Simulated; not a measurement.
# Ga chain started as a dimerised line: one chain at several levels of theory, part 2 of 4

How many channels does the Ga chain started as a dimerised line carry, and how sure is the answer?

DFT PBE, plane waves, PAW; relaxation of a chain's period (the session's first sound run).

So far. Step 2 (Relaxation of atoms and period, level PBE, cutoff 420 …): The cell's length comes to 4.578 Å with no moment. The two atoms stand evenly on a line, so the true period is half of it.

## Step 3: The wire at its relaxed period, level PBE, cutoff 420 eV

This step: DFT PBE, plane waves, PAW; channels and complex bands of a perfect chain.

At the relaxed period the Bloch states of the perfect chain are found at each energy: those that move forward count the open channels, and those that decay describe how a disturbance dies away inside the wire itself. An energy step of 0.035 eV is under the 0.039 eV that the program asks for its thermal average at 300 K.

input.yaml reads:

```yaml
crystal:
  lattice:
    - [7.5, 0.0, 0.0]
    - [0.0, 7.5, 0.0]
    - [0.0, 0.0, 4.5780593141]
  atoms:
    - { symbol: Ga, position: [0.5, 0.5, 0.975020197] }
    - { symbol: Ga, position: [0.5, 0.5, 0.474979803] }
kpoints:
  mp_grid: { grid: [1, 1, 18] }
  band_path: { path: ["Γ", Z], npoints: 60 }
scf:
  occupations: { method: fermi_dirac, width: 0.05 }
hamiltonian:
  xc: pbe
output:
  transmission:
    e_range: [-2, 2]
    de: 0.035
    kmesh: [1, 1]
    reduced_basis: true
    leads: [[0, 0]]
  dos: { projected: true, e_range: [-6, 4] }
  write_potential: true
  write_density: true
  volumetric_format: npy
  elf: true
```

Run with:

```sh
$ dft run input.yaml --threads 4 --pin off --max-ram 8192MiB --backend cpu --events-out ev --progress --plain --runs-dir out
```

Numbers of over 12 decimals in the logs are rounded to 6 here.

The log of the run:

```text
[...]
Crystal: 2 atoms, lattice volume = 257.516 Å³
Basis set: ecut = 420 eV, 5063 PW (Γ)
Bands: 17, of which v1, the nominal top of the filled ones, is band 13 counted from 1 (12 counted from 0)
Symmetry: 16 space group operations
[...]
k-points: 10 of 18
[...]
SCF iter   1: F=—  HF=-7563.337894 eV  |F-HF|=—  |Δ(HF+E_count)|=         —  Δρ=2.57e-3  dr2=5.37e-3  ethr=1.77e-3  ⟨swp⟩=6.3  Hψ=806  notcnv=0
[...]
SCF iter   6: F=-7563.339871 eV  HF=-7563.339871 eV  |F-HF|=3.99e-9  |Δ(HF+E_count)|=   7.40e-8  Δρ=1.66e-6  dr2=1.17e-8  ethr=3.85e-10  ⟨swp⟩=5.1  Hψ=543  notcnv=0
SCF 1 converged in 6 iterations: F = -7563.339871 eV  dr2 = 1.17e-8
[...]
NSCF: frozen V_eff on 61 k-points
transmission: 6 of 36 steps passed
transmission: 12 of 36 steps passed
[...]
transmission: 36 of 36 steps passed
WARN: The output density's exchange-correlation potential varies sharply where the density is thin. Do not read a vacuum level from v_tot or v_xc, or from such a field of the output density. On a cell that repeats whose density bears no net charge and no dipole along the vacuum's axis use v_es (v_loc + v_h of the components); under efield.dipole_correction with no amplitude use v_es + v_field, which holds any externa [...]
SCF converged after 6 iterations
Free energy (F): -7563.339871 eV
[...]
Internal energy: -7563.324168 eV  (E = F + TS)
E sigma→0 (E₀):  -7563.332020 eV
Entropy (-TS):   -0.015703 eV (-7.852 meV/atom)
Fermi energy:    -2.090923 eV
[...]
--- Band table (eV; the first three rows and the last of 10) ---
  k-point 0: bands = [... 9 lower, -16.7534, -9.9585, -3.5939, -2.5957, -2.5957, -1.9002, 0.8273, 2.3073]
  k-point 1: bands = [... 9 lower, -16.7629, -9.9389, -3.9119, -2.5708, -2.5708, -1.5362, 0.8489, 2.3292]
  k-point 2: bands = [... 9 lower, -16.7912, -9.8799, -4.5223, -2.4964, -2.4964, -0.7885, 0.9137, 2.3950]
  k-point 9: bands = [... 9 lower, -17.2881, -8.3016, -8.3004, -0.6439, -0.6439, -0.6431, -0.6431, 2.5581]
--- Transmission ---
  basis      : 497 plane waves across, 6 finite elements along
  points     : 1, standing for a mesh of 1 x 1
  filling    : by the input's occupations and mesh, since the crystals that have channels conduct as metals do. If one of these is a semiconductor, that mesh has misplaced its level
  energies   : 115 from -2.000000 to 1.990000 eV about the Fermi level, 0.035000 eV apart; the leads are filled to 0.000000 eV, and channels, transmission and decay are at -0.005000 eV
  crystal 0  : Ga2, at the sites [0, 0], period 4.5781 Å: whole cells are its period
    offset         : up to 0.0000 Å between an atom of the period and one for which it stands
    filled         : 4.3 meV over the level at which it is neutral
    channels       : 2.000000e0 a spin
    conductance    : 2.7557e14 S/m² at 300 K; may be off by some 0.0 % by where its bands' edges are placed, 0.0 % from the distance to neutral
```

Run time: 15 s. Hardware: 4 threads of Arm Neoverse V2, shared host; peak memory 0.6 GiB; 55 s of CPU time.

The column dr2 measures how far the density is from self-consistency, as an energy; F and HF (Harris–Foulkes) agree once it is small.

Numbers from this step:

* channels at the energy nearest the Fermi level, one spin: 2
* conductance of the lead as this run defines it: 2.001 G₀
* band gap: 0 eV

Table of open channels of the lead, one spin by energy, zero at the Fermi level:

```csv
energy (eV),"open channels of the lead, one spin"
-2.00,1
-1.90,1
-1.79,1
-1.69,1
-1.58,1
-1.48,0
-1.37,0
-1.23,0
-1.12,0
-1.02,0
-0.92,0
-0.81,0
-0.70,0
-0.60,0
-0.49,2
-0.39,2
-0.28,2
-0.18,2
-0.07,2
-0.01,2
0.07,2
0.17,2
0.28,3
0.38,3
0.48,3
0.59,3
0.69,3
0.80,3
0.91,3
1.01,3
1.11,3
1.22,3
1.36,3
1.47,3
1.57,3
1.68,3
1.78,3
1.89,3
1.99,3
```

The slowest values at each energy, most degenerate partners merged, listed up to 1.5 1/Å. Table of Im kz of the slowest decaying states by energy, zero at the Fermi level:

| energy (eV) | decay 1 (Å⁻¹) | decay 2 (Å⁻¹) | decay 3 (Å⁻¹) | decay 4 (Å⁻¹) |
| --- | --- | --- | --- | --- |
| -2.000 | 0.583 | 1.15 | 1.30 | 1.43 |
| -1.790 | 0.541 | 1.13 | 1.28 | 1.41 |
| -1.615 | 0.504 | 1.10 | 1.26 | 1.40 |
| -1.405 | 0.0371 | 0.455 | 1.08 | 1.24 |
| -1.195 | 0.0609 | 0.399 | 1.05 | 1.22 |
| -0.985 | 0.0722 | 0.334 | 1.02 | 1.20 |
| -0.810 | 0.0765 | 0.266 | 1.00 | 1.18 |
| -0.600 | 0.0771 | 0.149 | 0.973 | 1.15 |
| -0.390 | 0.0729 | 0.943 | 1.13 | 1.29 |
| -0.215 | 0.0652 | 0.918 | 1.11 | 1.27 |
| -0.005 | 0.0485 | 0.887 | 1.08 | 1.25 |
| 0.205 | 0.854 | 1.05 | 1.23 | 1.24 |
| 0.415 | 0.820 | 1.03 | 1.21 | 1.21 |
| 0.590 | 0.791 | 1.01 | 1.19 | 1.19 |
| 0.800 | 0.755 | 0.977 | 1.17 | 1.17 |
| 1.010 | 0.716 | 0.948 | 1.14 | 1.15 |
| 1.185 | 0.683 | 0.923 | 1.12 | 1.13 |
| 1.395 | 0.640 | 0.893 | 1.10 | 1.11 |
| 1.605 | 0.594 | 0.861 | 1.07 | 1.08 |
| 1.815 | 0.545 | 0.828 | 1.04 | 1.06 |

Electronic bands along the path, in eV, zero at the Fermi level:

| point | band 11 | band 12 | band 13 | band 14 | band 15 | band 16 | band 17 |
| --- | --- | --- | --- | --- | --- | --- | --- |
| Γ | -7.87 | -1.50 | -0.50 | -0.50 | 0.19 | 2.92 | 4.40 |
| halfway | -7.47 | -4.01 | -0.01 | -0.01 | 3.36 | 3.61 | 3.73 |
| Z | -6.21 | -6.21 | 1.45 | 1.45 | 1.45 | 1.45 | 4.65 |

The electronic bands as a text plot (rows in eV, shown from -7.9 to 3.5 only):

```
    3.2 |            ************************
    2.8 |************         ***            ******
    2.3 |                  ***                     ******
    1.8 |              ****                              ******
    1.3 |           ***                                     *****
    0.9 |       ****                               *********
    0.4 |*******                         **********
   -0.1 |                 ***************
   -0.5 |*****************
   -1.0 |
   -1.5 |*****
   -2.0 |     *****
   -2.4 |          ****
   -2.9 |              *****
   -3.4 |                   *****
   -3.9 |                        ****
   -4.3 |                            ******
   -4.8 |                                  ******
   -5.3 |                                        *****
   -5.7 |                                             ********
   -6.2 |                                                    ****
   -6.7 |                                          **********
   -7.2 |                              ************
   -7.6 |******************************
         Γ                                                      Z
```

Electrostatic potential energy in the ca plane at fractional y = 0.500, with atoms of Ga within 0.2 Å of it. With pseudopotentials it is smooth inside the atoms' cores, unlike the true potential.

Ten even steps from '0' (-26 eV) to '9' (2 eV), each cell a mean:
```
99999999999999
99999999999999
99999999999999
99999999999999
99999999999999
99999999999999
89999988999998
67888766788876
13676311367631
00463000046300
00252000025200
00362000036200
02575100257510
46887644688764
88999888899988
99999999999999
99999999999999
99999999999999
99999999999999
99999999999999
99999999999999
99999999999999
```
Columns run along c (4.6 Å; values clipped at the 3rd and 97th percentile), rows up along a (7.5 Å). Atoms in or near the plane, at fractional coordinates: Ga at (0.98, 0.50), Ga at (0.47, 0.50).

Valence density in the ca plane at fractional y = 0.500, with atoms of Ga within 0.2 Å of it. It is the smooth field of the valence electrons, not physical close to the nuclei.

Ten steps, logarithmic in the rise over the least value, from '0' (0 e/Å³) to '9' (33 e/Å³), each cell a mean:
```
00000000000000
00000000000000
00000000000000
00000000000000
00000000000000
00000000000000
00000000000000
10000011000001
22111222111122
74212477421247
96222699522269
85212588421258
42111244211124
11101111110111
00000000000000
00000000000000
00000000000000
00000000000000
00000000000000
00000000000000
00000000000000
00000000000000
```
Columns run along c (4.6 Å), rows up along a (7.5 Å). Atoms in or near the plane, at fractional coordinates: Ga at (0.98, 0.50), Ga at (0.47, 0.50).

ELF in the ca plane at fractional y = 0.500, with atoms of Ga within 0.2 Å of it. It is the smooth field of the valence electrons, not physical close to the nuclei.

Values, 22 rows by 14 columns, each cell a mean:
```
0.00 0.00 0.00 0.00 0.00 0.00 0.00 0.00 0.00 0.00 0.00 0.00 0.00 0.00
0.02 0.02 0.02 0.02 0.02 0.02 0.02 0.02 0.02 0.02 0.02 0.02 0.02 0.02
0.07 0.07 0.08 0.08 0.08 0.07 0.07 0.07 0.07 0.08 0.08 0.08 0.07 0.07
0.15 0.16 0.16 0.16 0.16 0.16 0.15 0.15 0.16 0.16 0.16 0.16 0.16 0.15
0.26 0.27 0.28 0.28 0.27 0.26 0.26 0.26 0.27 0.28 0.28 0.27 0.26 0.26
0.36 0.38 0.40 0.40 0.40 0.37 0.36 0.36 0.38 0.40 0.41 0.40 0.37 0.36
0.40 0.44 0.50 0.53 0.50 0.44 0.40 0.40 0.44 0.50 0.53 0.49 0.44 0.40
0.31 0.39 0.53 0.61 0.52 0.37 0.30 0.31 0.38 0.54 0.61 0.52 0.37 0.31
0.25 0.31 0.46 0.61 0.44 0.30 0.24 0.24 0.30 0.47 0.61 0.43 0.30 0.24
0.10 0.21 0.40 0.56 0.39 0.20 0.09 0.10 0.21 0.41 0.56 0.38 0.20 0.09
0.12 0.14 0.38 0.53 0.36 0.10 0.16 0.12 0.13 0.38 0.53 0.35 0.12 0.16
0.06 0.17 0.39 0.54 0.38 0.15 0.06 0.06 0.17 0.40 0.55 0.37 0.15 0.06
0.19 0.28 0.43 0.60 0.42 0.27 0.18 0.19 0.28 0.44 0.60 0.41 0.27 0.18
0.28 0.34 0.51 0.62 0.49 0.33 0.28 0.28 0.34 0.51 0.62 0.49 0.33 0.28
0.37 0.44 0.53 0.57 0.53 0.43 0.37 0.37 0.44 0.53 0.57 0.52 0.43 0.37
0.39 0.41 0.44 0.46 0.44 0.41 0.39 0.39 0.41 0.44 0.46 0.44 0.41 0.39
0.30 0.31 0.32 0.33 0.32 0.31 0.30 0.30 0.31 0.32 0.33 0.32 0.31 0.30
0.20 0.20 0.21 0.21 0.21 0.20 0.20 0.20 0.20 0.21 0.21 0.21 0.20 0.20
0.10 0.11 0.11 0.11 0.11 0.10 0.10 0.10 0.11 0.11 0.11 0.11 0.10 0.10
0.03 0.04 0.04 0.04 0.04 0.03 0.03 0.03 0.04 0.04 0.04 0.04 0.03 0.03
0.00 0.00 0.00 0.00 0.00 0.00 0.00 0.00 0.00 0.00 0.00 0.00 0.00 0.00
0.00 0.00 0.00 0.00 0.00 0.00 0.00 0.00 0.00 0.00 0.00 0.00 0.00 0.00
```
Columns run along c (4.6 Å), rows up along a (7.5 Å). Atoms in or near the plane, at fractional coordinates: Ga at (0.98, 0.50), Ga at (0.47, 0.50).

By hand: the program gives 2.7557 × 10^14 S/m² over the cell's cross-section of 56.25 Å² = 5.625 × 10^-19 m², so one cell conducts 1.550 × 10^-4 S. Divided by G0 = 2e²/h = 7.748 × 10^-5 S this is 2.00 G0, a resistance of 6.45 kΩ.

At the computed energy nearest the Fermi level there are 2 channels a spin, and the thermal average gives 2.00 G₀.

## Step 4: Relaxing the period, cutoff 500 eV

This step: DFT r2SCAN, plane waves, PAW; relaxation of a chain's period.

The relaxation is repeated under another functional. r2SCAN also reads the kinetic-energy density; it often gives larger moments and wider gaps than PBE, at a higher cost. Against the first PBE run of this kind, the cutoff is 500 eV against 420.

input.yaml reads:

```yaml
crystal:
  lattice:
    - [7.5, 0.0, 0.0]
    - [0.0, 7.5, 0.0]
    - [0.0, 0.0, 4.636]
  atoms:
    - { symbol: Ga, position: [0.5, 0.5, 0.0], spin: 0.5 }
    - { symbol: Ga, position: [0.5, 0.5, 0.45], spin: 0.5 }
magnetization:
  spin_polarized: true
kpoints:
  mp_grid: { grid: [1, 1, 18] }
scf:
  occupations: { method: fermi_dirac, width: 0.05 }
hamiltonian:
  xc: r2scan
relax:
  cell: { fix: [a, b, alpha, beta, gamma] }
  max_steps: 60
```

The log of the run:

```text
[...]
Crystal: 2 atoms, lattice volume = 260.775 Å³
Basis set: ecut = 500 eV, 6617 PW (Γ), exchange–correlation on 240×240×144 points (64 copies of the dense FFT grid, shifted against one another)
Bands: 18, of which v1, the nominal top of the filled ones, is band 13 counted from 1 (12 counted from 0)
Symmetry: 16 space group operations
[...]
0.000000       0.174704       0.000000
        0.000000       0.000000      -0.016039
  P = ⅓ Tr σ = 0.1111 GPa (1.111 kbar)
--- Relaxed structure (4 steps of the walk, 4 accepted, 1 SCFs on fresh bases) ---
[...]
cell:  # Å, volume = 253.8829 Å³
    - [7.5, 0.0, 0.0]
    - [0.0, 7.5, 0.0]
    - [0.0, 0.0, 4.513473]
  atoms:
    - { symbol: Ga, position: [0.5, 0.5, -0.024976] }
    - { symbol: Ga, position: [0.5, 0.5, 0.474976] }
[key lines of the parts left out:]
SCF converged after 7 iterations
Magnetization: -0.0000 μB (13.0000 up, 13.0000 down)
Free energy (F): -7577.545681 eV
Fermi energy:    -2.254220 eV
```

It took 29 s on 4 threads; peak memory 1.1 GiB.

Step by step:

```csv
step,energy less that of the first step (eV),largest force component (eV/Å),pressure (GPa),volume (Å³)
1,0.0000,4.8836,0.30,260.78
2,-0.5618,0.4538,0.50,250.30
3,-0.5741,0.3119,0.01,254.97
4,-0.5774,0.0053,0.11,253.88
5*,-0.5770,0.0053,0.11,253.88
```

Relaxation steps marked * repeat the geometry before them on a plane-wave basis chosen anew for their cell, so energy and pressure can jump there.

The run keeps the 16 symmetry operations that it works with, so distortions that break them were not tested.

```
cell as run  before  after  change
      c (Å)   4.636  4.513  -2.6 %
```

The atoms that moved most (Å, along periodic axes as changes of fractional coordinates times the final cell, across vacuum about the mean position):

| atom | dx | dy | dz | length |
| --- | --- | --- | --- | --- |
| Ga1 | 0.000 | 0.000 | -0.113 | 0.113 |
| Ga2 | 0.000 | 0.000 | 0.113 | 0.113 |

Final coordinates:

```cif
data_structure
_symmetry_space_group_name_H-M 'P 1'
_symmetry_Int_Tables_number 1
_cell_length_a 7.5000
_cell_length_b 7.5000
_cell_length_c 4.5135
_cell_angle_alpha 90.000
_cell_angle_beta 90.000
_cell_angle_gamma 90.000
_cell_volume 253.88
loop_
_atom_site_label
_atom_site_type_symbol
_atom_site_fract_x
_atom_site_fract_y
_atom_site_fract_z
_atom_site_occupancy
Ga1 Ga 0.50000 0.50000 0.97502 1
Ga2 Ga 0.50000 0.50000 0.47498 1
```

The cell's length comes to 4.513 Å, -1.4 % against the first run, with no moment. The two atoms stand evenly on a line, so the true period is half of it.

## Step 5: Bands of the perfect wire, level r2SCAN, cutoff 500 eV

This step: DFT r2SCAN, plane waves, PAW; channels and complex bands of a perfect chain.

The channels are counted again under r2SCAN, at the period that it gave. Its window is narrower, to save time.

input.yaml reads:

```yaml
crystal:
  lattice:
    - [7.5, 0.0, 0.0]
    - [0.0, 7.5, 0.0]
    - [0.0, 0.0, 4.5134730988]
  atoms:
    - { symbol: Ga, position: [0.5, 0.5, 0.975024494] }
    - { symbol: Ga, position: [0.5, 0.5, 0.474975506] }
kpoints:
  mp_grid: { grid: [1, 1, 18] }
  band_path: { path: ["Γ", Z], npoints: 60 }
scf:
  occupations: { method: fermi_dirac, width: 0.05 }
hamiltonian:
  xc: r2scan
output:
  transmission:
    e_range: [-0.7, 0.7]
    de: 0.035
    kmesh: [1, 1]
    reduced_basis: true
    leads: [[0, 0]]
  dos: { projected: true, e_range: [-6, 4] }
```

The log of the run:

```text
[...]
Crystal: 2 atoms, lattice volume = 253.883 Å³
Basis set: ecut = 500 eV, 6441 PW (Γ), exchange–correlation on 240×240×144 points (64 copies of the dense FFT grid, shifted against one another)
Bands: 17, of which v1, the nominal top of the filled ones, is band 13 counted from 1 (12 counted from 0)
Symmetry: 16 space group operations
[...]
k-points: 10 of 18
[...]
k-point 9: bands = [... 9 lower, -17.8775, -8.7023, -8.7009, -0.6394, -0.6394, -0.6383, -0.6383, 3.1820]
--- Transmission ---
  basis      : 593 plane waves across, 7 finite elements along
  points     : 1, standing for a mesh of 1 x 1
[...]
crystal 0  : Ga2, at the sites [0, 0], period 4.5135 Å: whole cells are its period
[...]
filled         : 6.3 meV over the level at which it is neutral
    channels       : 2.000000e0 a spin
[...]
[key lines of the parts left out:]
SCF converged after 7 iterations
Free energy (F): -7577.545681 eV
Fermi energy:    -2.254224 eV
```

Elapsed: 17 s, on 4 threads; peak memory 0.92 GiB.

Table of open channels of the lead, one spin by energy, zero at the Fermi level:

| energy (eV) | open channels of the lead, one spin |
| --- | --- |
| -0.700 | 0 |
| -0.665 | 0 |
| -0.630 | 0 |
| -0.595 | 0 |
| -0.560 | 2 |
| -0.525 | 2 |
| -0.490 | 2 |
| -0.420 | 2 |
| -0.385 | 2 |
| -0.350 | 2 |
| -0.315 | 2 |
| -0.280 | 2 |
| -0.245 | 2 |
| -0.210 | 2 |
| -0.175 | 2 |
| -0.140 | 2 |
| -0.105 | 2 |
| -0.070 | 2 |
| -0.035 | 2 |
| 0.000 | 2 |
| 0.035 | 2 |
| 0.070 | 2 |
| 0.105 | 2 |
| 0.140 | 2 |
| 0.175 | 2 |
| 0.210 | 2 |
| 0.245 | 2 |
| 0.280 | 2 |
| 0.315 | 2 |
| 0.350 | 2 |
| 0.385 | 2 |
| 0.420 | 2 |
| 0.490 | 2 |
| 0.525 | 2 |
| 0.560 | 2 |
| 0.595 | 2 |
| 0.630 | 2 |
| 0.665 | 2 |
| 0.700 | 2 |

At the computed energy nearest the Fermi level there are 2 channels a spin, and the thermal average gives 2.00 G₀.

## Step 6: The relaxed wire

This step: DFT LDA, plane waves, PAW; relaxation of a chain's period.

The relaxation is repeated under another functional. LDA has no gradient terms and tends to overbind, so it marks the short end of the likely bond lengths.

input.yaml reads:

```yaml
crystal:
  lattice:
    - [7.5, 0.0, 0.0]
    - [0.0, 7.5, 0.0]
    - [0.0, 0.0, 4.636]
  atoms:
    - { symbol: Ga, position: [0.5, 0.5, 0.0], spin: 0.5 }
    - { symbol: Ga, position: [0.5, 0.5, 0.45], spin: 0.5 }
magnetization:
  spin_polarized: true
kpoints:
  mp_grid: { grid: [1, 1, 18] }
scf:
  occupations: { method: fermi_dirac, width: 0.05 }
hamiltonian:
  xc: lda
relax:
  cell: { fix: [a, b, alpha, beta, gamma] }
  max_steps: 60
```

The log of the run:

```text
[...]
Crystal: 2 atoms, lattice volume = 260.775 Å³
Basis set: ecut = 420 eV, 5111 PW (Γ)
Bands: 18, of which v1, the nominal top of the filled ones, is band 13 counted from 1 (12 counted from 0)
Symmetry: 16 space group operations
[...]
k-points: 10 of 18
[...]
Starting moments: Σ|m| = 1 μB on 2 of 2 sites
[...]
0.000000       0.186476       0.000000
        0.000000       0.000000       0.000475
  P = ⅓ Tr σ = 0.1245 GPa (1.245 kbar)
--- Relaxed structure (4 steps of the walk, 4 accepted, 1 SCFs on fresh bases) ---
[...]
cell:  # Å, volume = 251.4925 Å³
    - [7.5, 0.0, 0.0]
    - [0.0, 7.5, 0.0]
    - [0.0, 0.0, 4.470977]
  atoms:
    - { symbol: Ga, position: [0.5, 0.5, -0.025012] }
    - { symbol: Ga, position: [0.5, 0.5, 0.475012] }
[key lines of the parts left out:]
SCF converged after 5 iterations
Magnetization: -0.0000 μB (13.0000 up, 13.0000 down)
Free energy (F): -7410.665635 eV
Fermi energy:    -2.355394 eV
```

Wall time 6.8 s (4 threads); peak memory 0.49 GiB.

The steps of the relaxation:

```
step  energy less that of the first step (eV)  largest force component (eV/Å)  pressure (GPa)  volume (Å³)
   1                                   0.0000                          4.5850            0.49       260.78
   2                                  -0.5517                          0.1627           -0.02       253.02
   3                                  -0.5530                          0.2347            0.17       251.01
   4                                  -0.5544                          0.0027            0.12       251.49
  5*                                  -0.5542                          0.0027            0.12       251.49
```

Relaxation steps marked * repeat the geometry before them on a plane-wave basis chosen anew for their cell, so energy and pressure can jump there.

Forces are held to the 16 operations that the run works with; a distortion that breaks them can't arise in this run.

```csv
cell as run,before,after,change
c (Å),4.636,4.471,-3.6 %
```

The atoms that moved most (Å, along periodic axes as changes of fractional coordinates times the final cell, across vacuum about the mean position):

```
atom     dx     dy      dz  length
 Ga1  0.000  0.000  -0.112   0.112
 Ga2  0.000  0.000   0.112   0.112
```

The relaxed structure:

```xyz
2
Lattice="7.5000 0.0000 0.0000 0.0000 7.5000 0.0000 0.0000 0.0000 4.4710" Properties=species:S:1:pos:R:3
Ga    3.7500    3.7500   -0.1118
Ga    3.7500    3.7500    2.1238
```

The cell's length comes to 4.471 Å, -2.3 % against the first run, with no moment. The two atoms stand evenly on a line, so the true period is half of it.

(Continued in part 3 of 4.)

[Logs are printed without paths, hosts, clocks, repeated set-up lines and the standing remarks that a program may print on its own settings, such as how far it seeks lower states.]

[Hosts, paths, dates, database ids (printed as entryN), source tags and the programs' standing remarks are cut or masked in the printed files.]
